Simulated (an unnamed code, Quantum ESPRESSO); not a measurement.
# Y2COS MXene, 1 layer in an electric field, part 2 of 6

Aim: how Y2COS MXene, 1 layer screens a field along its normal, and what the field does to its bands.

Quantum ESPRESSO 7.5; plane-wave DFT, PBE, GBRV ultrasoft pseudopotentials; geometry and cross-check by the unnamed code with PAW datasets.

So far: The starting structure; Relaxation with the unnamed code.

## (3) Ground state: no field

The zero-field run is the reference. tefield and dipfield are on already, so that all runs share k-points and boundary.

Level of this step: plane-wave DFT, PBE, GBRV ultrasoft pseudopotentials (Quantum ESPRESSO 7.5).

Contents of f0.in:

```
&control
  prefix = 'f0'
  outdir = './out'
  pseudo_dir = './pseudo'
  calculation = 'scf'
  tprnfor = .true.
  tefield = .true.
  dipfield = .true.
/
&system
  ibrav = 0
  nat = 5
  ntyp = 4
  ecutwfc = 40
  ecutrho = 200
  occupations = 'smearing'
  smearing = 'fd'
  degauss = 0.004
  edir = 3
  emaxpos = 0.97
  eopreg = 0.04
  eamp = 0.0
/
&electrons
  conv_thr = 1e-09
  mixing_beta = 0.4
  electron_maxstep = 120
  mixing_mode = 'plain'
/
ATOMIC_SPECIES
  S   32.0600  s_pbe_v1.4.uspp.F.UPF
  Y   88.9058  y_pbe_v1.4.uspp.F.UPF
  C   12.0110  c_pbe_v1.2.uspp.F.UPF
  O   15.9990  o_pbe_v1.2.uspp.F.UPF
CELL_PARAMETERS angstrom
  3.63488059358077 -0.00000000000000 0.00000000000000
  -1.81744029679038 3.14789893376401 0.00000000000000
  0.00000000000000 0.00000000000000 22.89722030950000
ATOMIC_POSITIONS crystal
  S   0.333333333333 0.666666666667 0.378385210280
  Y   0.666666666667 0.333333333333 0.449157038062
  C   -0.000000000000 0.000000000000 0.509226024627
  Y   0.333333333333 0.666666666667 0.587599042839
  O   0.666666666667 0.333333333333 0.617204587792
K_POINTS automatic
  12 12 1 0 0 0
```

Launch:

```console
$ OMP_NUM_THREADS=1 mpirun -n 4 pw.x -nk 4 -in f0.in > f0.out
```

The log of the run:

```text
Program PWSCF v.7.5 starts
[citation notice left out]

     Parallel version (MPI & OpenMP), running on       4 processor cores
     Number of MPI processes:                 4
     Threads/MPI process:                     1

     MPI processes distributed on     1 nodes
[...]
Current dimensions of program PWSCF are:
     Max number of different atomic species (ntypx) = 10
     Max number of k-points (npk) =  40000
     Max angular momentum in pseudopotentials (lmaxx) =  4
     Presently no symmetry can be used with electric field

     K-points division:     npool     =       4
     Subspace diagonalization in iterative solution of the eigenvalue problem:
     a serial algorithm will be used

     G-vector sticks info
     --------------------
     sticks:   dense  smooth     PW     G-vecs:    dense   smooth      PW
     Sum         649     511    163                84603    60421   11265

     Using Slab Decomposition

     bravais-lattice index     =            0
     lattice parameter (alat)  =       6.8689  a.u.
     unit-cell volume          =    1768.0327 (a.u.)^3
     number of atoms/cell      =            5
     number of atomic types    =            4
     number of electrons       =        38.00
     number of Kohn-Sham states=           23
     kinetic-energy cutoff     =      40.0000  Ry
     charge density cutoff     =     200.0000  Ry
     scf convergence threshold =      1.0E-09
     mixing beta               =       0.4000
     number of iterations used =            8  plain     mixing
     Exchange-correlation= SLA  PW   PBE  PBE
                           (   1   4   3   4   0   0   0)

     celldm(1)=   6.868929  celldm(2)=   0.000000  celldm(3)=   0.000000
     celldm(4)=   0.000000  celldm(5)=   0.000000  celldm(6)=   0.000000

     crystal axes: (cart. coord. in units of alat)
               a(1) = (   1.000000  -0.000000   0.000000 )
               a(2) = (  -0.500000   0.866025   0.000000 )
               a(3) = (   0.000000   0.000000   6.299305 )

     reciprocal axes: (cart. coord. in units 2 pi/alat)
               b(1) = (  1.000000  0.577350 -0.000000 )
               b(2) = (  0.000000  1.154701 -0.000000 )
               b(3) = ( -0.000000 -0.000000  0.158748 )

     PseudoPot. # 1 for S  read from file:
     ./pseudo/s_pbe_v1.4.uspp.F.UPF
     Pseudo is Ultrasoft + core correction, Zval =  6.0
     Generated by new atomic code, or converted to UPF format
     Using radial grid of  907 points,  6 beta functions with:
                l(1) =   0
                l(2) =   0
                l(3) =   1
                l(4) =   1
                l(5) =   2
                l(6) =   2
     Q(r) pseudized with  8 coefficients,  rinner =    1.300   1.300   1.300
                                                       1.300   1.300

     PseudoPot. # 2 for Y  read from file:
     ./pseudo/y_pbe_v1.4.uspp.F.UPF
     Pseudo is Ultrasoft + core correction, Zval = 11.0
     Generated by new atomic code, or converted to UPF format
     Using radial grid of  885 points,  6 beta functions with:
                l(1) =   0
                l(2) =   0
                l(3) =   1
                l(4) =   1
                l(5) =   2
                l(6) =   2
     Q(r) pseudized with  8 coefficients,  rinner =    1.200   1.200   1.200
                                                       1.200   1.200

     PseudoPot. # 3 for C  read from file:
     ./pseudo/c_pbe_v1.2.uspp.F.UPF
     Pseudo is Ultrasoft + core correction, Zval =  4.0
     Generated by new atomic code, or converted to UPF format
     Using radial grid of  721 points,  4 beta functions with:
                l(1) =   0
                l(2) =   0
                l(3) =   1
                l(4) =   1
     Q(r) pseudized with  8 coefficients,  rinner =    1.100   1.100   1.100

     PseudoPot. # 4 for O  read from file:
     ./pseudo/o_pbe_v1.2.uspp.F.UPF
     Pseudo is Ultrasoft + core correction, Zval =  6.0
     Generated by new atomic code, or converted to UPF format
     Using radial grid of  737 points,  5 beta functions with:
                l(1) =   0
                l(2) =   0
                l(3) =   1
                l(4) =   1
                l(5) =   2
     Q(r) pseudized with  8 coefficients,  rinner =    0.900   0.900   0.900
                                                       0.900   0.900

     atomic species   valence    mass     pseudopotential
     S                 6.00    32.06000     S ( 1.00)
     Y                11.00    88.90580     Y ( 1.00)
     C                 4.00    12.01100     C ( 1.00)
     O                 6.00    15.99900     O ( 1.00)

     No symmetry found

   Cartesian axes

     site n.     atom                  positions (alat units)
         1        S      tau(   1) = (  -0.0000000   0.5773503   2.3835637  )
         2        Y      tau(   2) = (   0.5000000   0.2886751   2.8293770  )
         3        C      tau(   3) = (   0.0000000   0.0000000   3.2077699  )
         4        Y      tau(   4) = (  -0.0000000   0.5773503   3.7014654  )
         5        O      tau(   5) = (   0.5000000   0.2886751   3.8879597  )

     number of k points=    74  Fermi-Dirac smearing, width (Ry)=  0.0040
                       cart. coord. in units 2pi/alat
        k(    1) = (   0.0000000   0.0000000   0.0000000), wk =   0.0138889
        k(    2) = (   0.0000000   0.0962250   0.0000000), wk =   0.0277778
        k(    3) = (   0.0000000   0.1924501   0.0000000), wk =   0.0277778
        k(    4) = (   0.0000000   0.2886751   0.0000000), wk =   0.0277778
        k(    5) = (   0.0000000   0.3849002   0.0000000), wk =   0.0277778
        k(    6) = (   0.0000000   0.4811252   0.0000000), wk =   0.0277778
        k(    7) = (   0.0000000  -0.5773503   0.0000000), wk =   0.0138889
        k(    8) = (   0.0833333   0.0481125   0.0000000), wk =   0.0277778
        k(    9) = (   0.0833333   0.1443376   0.0000000), wk =   0.0277778
        k(   10) = (   0.0833333   0.2405626   0.0000000), wk =   0.0277778
[...]
k(   74) = (  -0.5000000  -0.8660254   0.0000000), wk =   0.0138889

     Dense  grid:    84603 G-vectors     FFT dimensions: (  32,  32, 200)

     Smooth grid:    60421 G-vectors     FFT dimensions: (  27,  27, 180)

     Initial potential from superposition of free atoms

     starting charge      37.9910, renormalised to      38.0000

     negative rho (up, down):  5.030E-04 0.000E+00

[...]
negative rho (up, down):  2.528E-04 0.000E+00

[...]
Dipole                0.2147 Ry au,          0.5456 Debye
[...]
total energy              =    -253.82644173 Ry
     estimated scf accuracy    <       0.00109509 Ry

     iteration # 13     ecut=    40.00 Ry     beta= 0.40
[...]
negative rho (up, down):  3.632E-04 0.000E+00

[...]
Dipole                0.2047 Ry au,          0.5203 Debye
[...]
total energy              =    -253.82644804 Ry
     estimated scf accuracy    <       0.00045692 Ry

     iteration # 14     ecut=    40.00 Ry     beta= 0.40
[...]
negative rho (up, down):  4.354E-04 0.000E+00

[...]
Dipole                0.1995 Ry au,          0.5070 Debye
[...]
total energy              =    -253.82652828 Ry
     estimated scf accuracy    <       0.00033605 Ry

     iteration # 15     ecut=    40.00 Ry     beta= 0.40
[...]
negative rho (up, down):  4.549E-04 0.000E+00

[...]
Dipole                0.1958 Ry au,          0.4977 Debye
[...]
total energy              =    -253.82648583 Ry
     estimated scf accuracy    <       0.00014200 Ry

     iteration # 16     ecut=    40.00 Ry     beta= 0.40
[...]
negative rho (up, down):  4.625E-04 0.000E+00

[...]
Dipole                0.1966 Ry au,          0.4996 Debye
[...]
total energy              =    -253.82652450 Ry
     estimated scf accuracy    <       0.00001527 Ry

     iteration # 17     ecut=    40.00 Ry     beta= 0.40
[...]
negative rho (up, down):  4.558E-04 0.000E+00

[...]
Dipole                0.1984 Ry au,          0.5044 Debye
[...]
total energy              =    -253.82652014 Ry
     estimated scf accuracy    <       0.00001132 Ry

     iteration # 18     ecut=    40.00 Ry     beta= 0.40
[...]
negative rho (up, down):  4.550E-04 0.000E+00

[...]
Dipole                0.1985 Ry au,          0.5044 Debye
[...]
total energy              =    -253.82652272 Ry
     estimated scf accuracy    <       0.00000013 Ry

     iteration # 19     ecut=    40.00 Ry     beta= 0.40
[...]
negative rho (up, down):  4.605E-04 0.000E+00

[...]
Dipole                0.1982 Ry au,          0.5038 Debye
[...]
total energy              =    -253.82652280 Ry
     estimated scf accuracy    <       0.00000024 Ry

     iteration # 20     ecut=    40.00 Ry     beta= 0.40
[...]
negative rho (up, down):  4.608E-04 0.000E+00

[...]
Dipole                0.1982 Ry au,          0.5037 Debye
[...]
total energy              =    -253.82652281 Ry
     estimated scf accuracy    <       0.00000002 Ry

     iteration # 21     ecut=    40.00 Ry     beta= 0.40
[...]
negative rho (up, down):  4.601E-04 0.000E+00

[...]
Dipole                0.1982 Ry au,          0.5039 Debye
[...]
total energy              =    -253.82652282 Ry
     estimated scf accuracy    <          7.9E-09 Ry

     iteration # 22     ecut=    40.00 Ry     beta= 0.40
[...]
negative rho (up, down):  4.598E-04 0.000E+00

[...]
Dipole                0.1982 Ry au,          0.5038 Debye
[...]
End of self-consistent calculation

          k = 0.0000 0.0000 0.0000 (  7455 PWs)   bands (ev):

   -42.0983 -41.6326 -22.3690 -21.9271 -21.9271 -21.8373 -21.5129 -21.5129
   -17.6481 -12.3812  -9.5382  -4.2637  -4.2637  -4.0335  -3.1976  -1.8743
    -1.8743  -1.1039  -0.1621  -0.1621   2.7495   2.9648   3.0806

          k = 0.0000 0.0962 0.0000 (  7472 PWs)   bands (ev):

   -42.0948 -41.6297 -22.3668 -21.9995 -21.9360 -21.8230 -21.5501 -21.5203
   -17.5843 -12.3348  -9.5272  -4.3371  -4.2056  -3.9073  -3.1633  -2.1021
    -1.8575  -0.9178  -0.5146  -0.2822   2.7563   2.9510   3.1344

          k = 0.0000 0.1925 0.0000 (  7506 PWs)   bands (ev):

   -42.0854 -41.6218 -22.3853 -22.1460 -21.9601 -21.8003 -21.6485 -21.5406
   -17.4249 -12.2129  -9.4862  -4.3901  -4.0465  -3.7155  -3.1152  -2.3686
    -1.8301  -1.3305  -0.7083  -0.5362   2.4511   3.1737   3.3303

          k = 0.0000 0.2887 0.0000 (  7552 PWs)   bands (ev):

   -42.0724 -41.6109 -22.5190 -22.2106 -21.9928 -21.7998 -21.7518 -21.5680
   -17.2378 -12.0594  -9.3993  -4.3869  -3.8296  -3.5484  -3.1041  -2.6674
    -1.8448  -1.8435  -0.8521  -0.7522   2.1036   3.4323   3.6120

          k = 0.0000 0.3849 0.0000 (  7564 PWs)   bands (ev):

   -42.0594 -41.6000 -22.7091 -22.1991 -22.0252 -21.9112 -21.7376 -21.5952
   -17.0803 -11.9230  -9.2656  -4.3908  -3.6156  -3.4521  -3.3152  -2.8775
    -1.9215  -1.8788  -1.1407  -0.8526   1.8382   3.5418   3.8529

          k = 0.0000 0.4811 0.0000 (  7598 PWs)   bands (ev):

   -42.0498 -41.5920 -22.8485 -22.1833 -22.0487 -21.9952 -21.7184 -21.6150
   -16.9812 -11.8354  -9.1286  -4.4679  -3.7776  -3.4634  -3.2162  -2.7265
    -2.0057  -1.9890  -1.2903  -0.8733   1.6676   3.6461   3.8928

[...]
the Fermi energy is    -1.0652 ev

!    total energy              =    -253.82652283 Ry
     estimated scf accuracy    <          1.4E-10 Ry
     smearing contrib. (-TS)   =      -0.00329909 Ry
     internal energy E=F+TS    =    -253.82322374 Ry

     The total energy is F=E-TS. E is the sum of the following terms:
     one-electron contribution =   -1586.65878771 Ry
     hartree contribution      =     797.24897149 Ry
     xc contribution           =     -74.07602399 Ry
     ewald contribution        =     609.66233719 Ry
     electric field correction =       0.00027929 Ry

     convergence has been achieved in  22 iterations

     negative rho (up, down):  4.598E-04 0.000E+00

     Forces acting on atoms (cartesian axes, Ry/au):

     atom    1 type  1   force =    -0.00000008    0.00000001    0.00013936
     atom    2 type  2   force =     0.00000002   -0.00000002   -0.00019794
     atom    3 type  3   force =    -0.00000006   -0.00000003    0.00013287
     atom    4 type  2   force =     0.00000013    0.00000010   -0.00037651
     atom    5 type  4   force =    -0.00000002   -0.00000006    0.00030221

     Total force =     0.000556     Total SCF correction =     0.000035

[...]
=------------------------------------------------------------------------------=
   JOB DONE.
=------------------------------------------------------------------------------=
[key lines of the parts left out:]
Dipole field          0.0014 Ry au,
```

This step gave:

| Quantity | Value |
| --- | --- |
| free energy | -3453.4858 eV |
| energy at zero smearing | -3453.4633 eV |
| Fermi energy | -1.065 eV |
| dipole along the normal | 0.1049 e·Å |
| valence top, on the run's zero | -0.1621 eV |
| conduction bottom, on the run's zero | -1.387 eV |

By band count these two levels touch or overlap: there is no gap, and they are no band edges.

The run needed 22 iterations to bring the estimated error under 1e-09 Ry; the largest force on any atom, held or free, is 0.01 eV/Å.

## (4) Electrostatic potential

The vacuum level is read from the electrostatic potential (plot_num = 11), averaged over planes.

Contents of f0.pot.in:

```
&inputpp
  prefix = 'f0'
  outdir = './out'
  filplot = 'f0.pot.dat'
  plot_num = 11
/
```

Launch:

```console
$ OMP_NUM_THREADS=1 mpirun -n 4 pp.x -in f0.pot.in > f0.pot.out
```

Hardware: 4 MPI ranks.

This step gave:

| Item | Value |
| --- | --- |
| slope of the potential above | 1.18e-5 eV/Å |
| upper vacuum line continued to the top atoms, over the Fermi level | 5.122 eV |
| work function of the lower face | 6.781 eV |
| slope of the potential below | -1.03e-5 eV/Å |
| lower vacuum line continued to the bottom atoms, over the Fermi level | 6.781 eV |

The vacuum is flat to 0.1 meV/Å, so its level is well defined. Inside the slab the curve depends on the local part of the pseudopotentials; only the vacuum level has a meaning of its own.

(Part 2 of 6 ends here.)

[Logs are printed without paths, hosts, clocks, repeated set-up lines and the standing remarks that a program may print on its own settings, such as how far it seeks lower states.]

[Hosts, paths, dates, database ids (printed as entryN), source tags and the programs' standing remarks are cut or masked in the printed files.]

[Maps of the electrostatic potential energy from the unnamed code leave out the sawtooth potential of an applied field or a dipole correction, so their vacuum need not be flat; planar profiles and work functions include it.]
